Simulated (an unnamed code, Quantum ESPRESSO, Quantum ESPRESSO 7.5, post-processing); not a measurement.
# Ballistic transmission: BN in line between two Mg chains

How well does the junction conduct in the ballistic limit? It is: BN in line between two Mg chains.

Main program and level: Quantum ESPRESSO 7.5; plane-wave DFT, PBE, GBRV ultrasoft pseudopotentials (cross-check by the unnamed code with PAW datasets).

This is a report of a sequence of runs, with most program output left out.

### 1. Set-up

The cell holds 12 atoms: 10 Mg, 1 B and 1 N. Its edges and angles: a = 7.500 Å, b = 7.500 Å, c = 32.494 Å, α = 90.0°, β = 90.0°, γ = 90.0°. Regions: left lead, 5 atoms (5 Mg); channel, 2 atoms (1 B and 1 N); right lead, 5 atoms (5 Mg). Vacuum lies along a and b. The structure is stacked along c, and the current runs across the ab planes.

### 2. SCF with pw.x

One periodic cell holds a stretch of lead, the junction and more lead; the atoms stay as built.

scf.in

```
&control
  prefix = 'scf'
  outdir = './out'
  pseudo_dir = './pseudo'
  calculation = 'scf'
  tprnfor = .true.
/
&system
  ibrav = 0
  nat = 12
  ntyp = 3
  ecutwfc = 34
  ecutrho = 170
  occupations = 'smearing'
  smearing = 'mv'
  degauss = 0.01
/
&electrons
  conv_thr = 1e-07
  mixing_beta = 0.25
  electron_maxstep = 120
  mixing_mode = 'local-TF'
/
ATOMIC_SPECIES
  Mg  24.3050  mg_pbe_v1.4.uspp.F.UPF
  B   10.8100  b_pbe_v1.4.uspp.F.UPF
  N   14.0070  n_pbe_v1.2.uspp.F.UPF
CELL_PARAMETERS angstrom
  7.50000000000000 0.00000000000000 0.00000000000000
  0.00000000000000 7.50000000000000 0.00000000000000
  0.00000000000000 0.00000000000000 32.49360000000000
ATOMIC_POSITIONS crystal
  Mg  0.500000000000 0.500000000000 0.000000000000
  Mg  0.500000000000 0.500000000000 0.092325873403
  Mg  0.500000000000 0.500000000000 0.184651746806
  Mg  0.500000000000 0.500000000000 0.276977620208
  Mg  0.500000000000 0.500000000000 0.369303493611
  B   0.500000000000 0.500000000000 0.437295344314
  N   0.500000000000 0.500000000000 0.476687716966
  Mg  0.500000000000 0.500000000000 0.538370632986
  Mg  0.500000000000 0.500000000000 0.630696506389
  Mg  0.500000000000 0.500000000000 0.723022379792
  Mg  0.500000000000 0.500000000000 0.815348253194
  Mg  0.500000000000 0.500000000000 0.907674126597
K_POINTS automatic
  1 1 3 0 0 0
```

The run is started by

```
$ OMP_NUM_THREADS=1 mpirun -n 2 pw.x -nk 1 -in scf.in > scf.out
```

This step gave:

```
free energy  : -17400.3952 eV
Fermi energy : -1.332 eV
```

The run needed 23 iterations to bring the estimated error under 1e-07 Ry; the largest force on any atom, held or free, is 1.00 eV/Å.

### 3. The open system

prefixt takes both regions from one run: the lead from 0 to bdl, the scattering region from bdl to bds (units of alat). ikind = 1 puts the same lead on both sides. The program's T_tot counts both spins in a run without spin; the tables below give T per spin.

cond.in

```
&inputcond
  outdir = './out'
  prefixt = 'scf'
  tran_file = 'cond.dat'
  bdl = 0.8000000000
  bds = 4.3324800000
  ikind = 1
  ewind = 4.0
  epsproj = 1e-05
  nz1 = 7
  energy0 = 2.0
  denergy = -0.1
/
1
  0.00000000 0.00000000 1.00000000
41
```

The run is started by

```
$ OMP_NUM_THREADS=1 mpirun -n 2 pwcond.x -in cond.in > cond.out
```

Numbers from this step:

| Quantity | Value |
| --- | --- |
| lead channels at the Fermi level, one spin | 0 |
| transmission at the Fermi level, one spin | 0 |
| conductance | 0 G₀ |

Per spin. The open channels by energy, zero at the Fermi level:

energy (eV), open channels and a bar:
```
    -2.00       1.00 ########
    -1.80       1.00 ########
    -1.60       1.00 ########
    -1.40       1.00 ########
    -1.20       1.00 ########
    -1.00       1.00 ########
    -0.90       1.00 ########
    -0.70       1.00 ########
    -0.50       1.00 ########
    -0.30       1.00 ########
    -0.10       0.00 
     0.00       0.00 
     0.10       0.00 
     0.30       2.00 ###############
     0.50       2.00 ###############
     0.70       3.00 ######################
     0.90       3.00 ######################
     1.00       3.00 ######################
     1.20       3.00 ######################
     1.40       3.00 ######################
     1.60       3.00 ######################
     1.80       4.00 ##############################
     2.00       4.00 ##############################
```

Per spin. The transmission by energy, zero at the Fermi level:

```
energy (eV)  transmission
      -2.00        0.0909
      -1.90        0.0862
      -1.70        0.0777
      -1.60        0.0742
      -1.40        0.0691
      -1.30        0.0671
      -1.20        0.0653
      -1.00        0.0613
      -0.90        0.0587
      -0.80        0.0555
      -0.60        0.0469
      -0.50        0.0413
      -0.30        0.0254
      -0.20        0.0127
      -0.10             0
       0.00             0
       0.10             0
       0.20             0
       0.30        3.1e-4
       0.50       0.00356
       0.60       0.00740
       0.80        0.0652
       0.90        0.0828
       1.00         0.102
       1.20         0.109
       1.30         0.201
       1.40         0.206
       1.60         0.266
       1.70         0.309
       1.90         0.416
       2.00         0.481
```

At no point does T exceed the number of channels.

### 4. Transmission with pwcond.x, with ewind = 2.0 and epsproj = 0.001

How much does a setting matter? One run is repeated with a change.

cond.w.in

```
&inputcond
  outdir = './out'
  prefixt = 'scf'
  tran_file = 'cond.w.dat'
  bdl = 0.8000000000
  bds = 4.3324800000
  ikind = 1
  ewind = 2.0
  epsproj = 0.001
  nz1 = 7
  energy0 = 2.0
  denergy = -0.1
/
1
  0.00000000 0.00000000 1.00000000
41
```

The run is started by

```
$ OMP_NUM_THREADS=1 mpirun -n 2 pwcond.x -in cond.w.in > cond.w.out
```

The changed values were drawn from a wide range, not chosen for quality; the comparison shows what they did here together.

Beside the run it was changed from:

```
                                  quantity  this run  unchanged run  difference
 transmission at the Fermi level, one spin         0              0           0
lead channels at the Fermi level, one spin         0              0           0
```

Over all energies T moves by up to 0.0037, at 2 eV.

### 5. Cross-check with the unnamed code

A second code with its own PAW datasets, on the same atoms.

Level of this step: plane-wave DFT, PBE, unnamed-code PAW (unnamed code).

input.yaml

```yaml
crystal:
  lattice:
    - [7.5, 0.0, 0.0]
    - [0.0, 7.5, 0.0]
    - [0.0, 0.0, 32.4936]
  atoms:
    - { symbol: Mg, position: [0.5, 0.5, 0.0] }
    - { symbol: Mg, position: [0.5, 0.5, 0.0923258734] }
    - { symbol: Mg, position: [0.5, 0.5, 0.1846517468] }
    - { symbol: Mg, position: [0.5, 0.5, 0.2769776202] }
    - { symbol: Mg, position: [0.5, 0.5, 0.3693034936] }
    - { symbol: B, position: [0.5, 0.5, 0.4372953443] }
    - { symbol: "N", position: [0.5, 0.5, 0.476687717] }
    - { symbol: Mg, position: [0.5, 0.5, 0.538370633] }
    - { symbol: Mg, position: [0.5, 0.5, 0.6306965064] }
    - { symbol: Mg, position: [0.5, 0.5, 0.7230223798] }
    - { symbol: Mg, position: [0.5, 0.5, 0.8153482532] }
    - { symbol: Mg, position: [0.5, 0.5, 0.9076741266] }
kpoints:
  mp_grid: { grid: [1, 1, 4] }
hamiltonian:
  xc: pbe
scf:
  occupations: { method: fermi_dirac, width: 0.1 }
  convergence: { dr2_threshold: 1.0e-08 }
output:
  transmission:
    leads: [[0, 1]]
    e_range: [-2.0, 2.0]
    de: 0.05
    kmesh: [1, 1]
    reduced_basis: true
  write_potential: true
  write_density: true
  volumetric_format: npy
  elf: true
```

The run is started by

```
$ dft run input.yaml --threads 2 --pin off --max-ram 4096MiB --backend cpu --events-out ev --progress --plain --runs-dir out
```

The job ended after 58 s (2 threads; peak memory 1.6 GiB).

This step gave:

| Quantity | Value |
| --- | --- |
| free energy | -19766.2901 eV |
| energy at zero smearing | -19766.2472 eV |
| smearing term TS | 0.08588 eV |
| Fermi energy | -1.428 eV |
| symmetry operations | 8 |
| step of the lead's Hamiltonian over a period | 10.2 meV |

Per spin. The transmission by energy, zero at the Fermi level:

```
energy (eV)  transmission
      -2.00        0.0961
      -1.90        0.0914
      -1.80        0.0872
      -1.70        0.0833
      -1.55        0.0782
      -1.45        0.0750
      -1.35        0.0721
      -1.25        0.0693
      -1.15        0.0666
      -1.05        0.0640
      -0.90        0.0600
      -0.80        0.0572
      -0.70        0.0541
      -0.60        0.0506
      -0.50        0.0467
      -0.40        0.0419
      -0.25        0.0321
      -0.15        0.0221
      -0.05       0.00619
       0.00             0
       0.05             0
       0.15             0
       0.25             0
       0.40        3.7e-4
       0.50       0.00154
       0.60       0.00399
       0.70       0.00833
       0.80        0.0425
       0.90        0.0660
       1.05        0.0929
       1.15         0.112
       1.25         0.135
       1.35         0.160
       1.45         0.190
       1.55         0.222
       1.70         0.277
       1.80         0.319
       1.90         0.367
       2.00         0.422
```

Per spin. The open channels by energy, zero at the Fermi level:

```
energy (eV)  open channels
      -2.00              1
      -1.90              1
      -1.80              1
      -1.70              1
      -1.55              1
      -1.45              1
      -1.35              1
      -1.25              1
      -1.15              1
      -1.05              1
      -0.90              1
      -0.80              1
      -0.70              1
      -0.60              1
      -0.50              1
      -0.40              1
      -0.25              1
      -0.15              1
      -0.05              1
       0.00              0
       0.05              0
       0.15              0
       0.25              0
       0.40              2
       0.50              2
       0.60              2
       0.70              2
       0.80              3
       0.90              3
       1.05              3
       1.15              3
       1.25              3
       1.35              3
       1.45              3
       1.55              3
       1.70              3
       1.80              4
       1.90              4
       2.00              4
```

Electrostatic potential energy in the ca plane at fractional y = 0.500, with atoms of Mg and B and N within 0.2 Å of it. With pseudopotentials it is smooth inside the atoms' cores, unlike the true potential.

Ten even steps from '0' (-56 eV) to '9' (3 eV), each cell a mean:
```
99999999999999999999999999999999999999999999
99999999999999999999999999999999999999999999
99999999999999999999999999999999999999999999
99999999999999999999999999999999999999999999
99999999999999999999999999999999999999999999
99999999999999999999999999999999999999999999
99999888999998889999999999998889999988889999
89998767899987678998889999987778999887678999
89987213789874126886347436884126899862158998
78985000689861004883003002871003899730017898
78986001689872005884015103873004899840037898
89987546899986457998678768986457899875468998
99998888899988888999999999998888999988889999
99999999999999999999999999999999999999999999
99999999999999999999999999999999999999999999
99999999999999999999999999999999999999999999
99999999999999999999999999999999999999999999
99999999999999999999999999999999999999999999
99999999999999999999999999999999999999999999
99999999999999999999999999999999999999999999
```
Columns run along c (16.0 Å, from fractional 0.21 to 0.70 of the cell; values clipped at the 3rd and 97th percentile), rows up along a (7.5 Å). Atoms in or near the plane, at fractional coordinates: Mg at (0.28, 0.50), Mg at (0.37, 0.50), B at (0.44, 0.50), N at (0.48, 0.50), Mg at (0.54, 0.50), Mg at (0.63, 0.50).

ELF in the ca plane at fractional y = 0.500, with atoms of Mg and B and N within 0.2 Å of it. It is the smooth field of the valence electrons, not physical close to the nuclei.

Ten even steps from '0' (0.00) to '9' (0.98), each cell a mean:
```
00000000000110000000000000000001100000000000
00000000001210000000000000000013320000000000
11110000123431000000000000000125542100001111
23332111245652100011111100000146764211123332
56654323468874211233222211100258987532245665
78886434689985212565433333211258998753467887
79986213699973113787555555520026999842248998
59982010389930101898557777720111799611115998
28951343169712431698348768822431399313422895
17942323159613232697028527823233298233231794
18941433169613331697138648823332299223331894
39961221289821221798558778721221599412213997
79984101599961002898656666620003899720027998
78986434799985213676444444311148999753358998
67775334578985211344322222100258998643356776
34543212357763100112111111000147875321134554
12221000124542000000000000000135653100012221
00100000012321000000000000000024421000000110
00000000001110000000000000000001210000000000
00000000000100000000000000000000100000000000
```
Columns run along c (16.0 Å, from fractional 0.21 to 0.70 of the cell), rows up along a (7.5 Å). Atoms in or near the plane, at fractional coordinates: Mg at (0.28, 0.50), Mg at (0.37, 0.50), B at (0.44, 0.50), N at (0.48, 0.50), Mg at (0.54, 0.50), Mg at (0.63, 0.50).

### 6. All levels side by side

All levels:

```
                   step  T at the Fermi level (per spin)  conductance (G0)  r.m.s. T(E) from the first  CPU time of the step (s)  peak memory (GiB)
                unnamed                                0                 -                           0                     110.2                1.6
                 pwcond                                0                 0                     0.02077                         -                  -
pwcond, changed setting                                0                 0                     0.01957                         -                  -
```

Per spin. The transmission by energy, zero at the Fermi level:

```
energy (eV)  unnamed   pwcond  pwcond, changed setting
      -2.00   0.0961   0.0909                   0.0914
      -1.90   0.0914   0.0862                   0.0866
      -1.80   0.0872   0.0817                   0.0821
      -1.70   0.0833   0.0777                   0.0780
      -1.60   0.0798   0.0742                   0.0745
      -1.50   0.0766   0.0714                   0.0715
      -1.40   0.0735   0.0691                   0.0692
      -1.20   0.0679   0.0653                   0.0654
      -1.10   0.0653   0.0635                   0.0635
      -1.00   0.0627   0.0613                   0.0614
      -0.90   0.0600   0.0587                   0.0588
      -0.80   0.0572   0.0555                   0.0557
      -0.70   0.0541   0.0516                   0.0518
      -0.60   0.0506   0.0469                   0.0472
      -0.50   0.0467   0.0413                   0.0416
      -0.40   0.0419   0.0344                   0.0348
      -0.30   0.0358   0.0254                   0.0261
      -0.20   0.0276   0.0127                   0.0138
      -0.10   0.0153        0                        0
       0.00        0        0                        0
       0.10        0        0                        0
       0.20        0        0                        0
       0.30        0   3.1e-4                   2.9e-4
       0.40   3.7e-4  0.00123                  0.00116
       0.50  0.00154  0.00356                  0.00342
       0.60  0.00399  0.00740                  0.00718
       0.70  0.00833   0.0453                   0.0426
       0.80   0.0425   0.0652                   0.0637
       0.90   0.0660   0.0828                   0.0815
       1.00   0.0840    0.102                    0.100
       1.10    0.102    0.118                    0.117
       1.20    0.123    0.109                    0.111
       1.40    0.175    0.206                    0.205
       1.50    0.205    0.232                    0.230
       1.60    0.240    0.266                    0.264
       1.70    0.277    0.309                    0.307
       1.80    0.319    0.359                    0.356
       1.90    0.367    0.416                    0.413
       2.00    0.422    0.481                    0.477
```

### 7. Summary of results

| Property | Result |
| --- | --- |
| conductance by pwcond, in doubt | 0 G₀ |
| conductance by the unnamed code | 0 G₀ |

pwcond (PBE, GBRV ultrasoft) gives 0 G₀ and the unnamed code (PAW) 0 G₀ a cell at the Fermi level; both codes find a gap in the lead at the Fermi level, so the value says nothing about the junction. No independent third code was run. In the second code the Fermi level lies in a gap of the lead, so a small shift of that gap decides the value. A band edge of the second code's lead lies within 0.06 eV of the Fermi level, so the channel count there hangs on small shifts and on temperature. The geometry is as built, not relaxed, and the leads are short.

[Logs are printed without paths, hosts, clocks, repeated set-up lines and the standing remarks that a program may print on its own settings, such as how far it seeks lower states.]

[Hosts, paths, dates, database ids (printed as entryN), source tags and the programs' standing remarks are cut or masked in the printed files.]

[Maps of the electrostatic potential energy from the unnamed code leave out the sawtooth potential of an applied field or a dipole correction, so their vacuum need not be flat; planar profiles and work functions include it.]
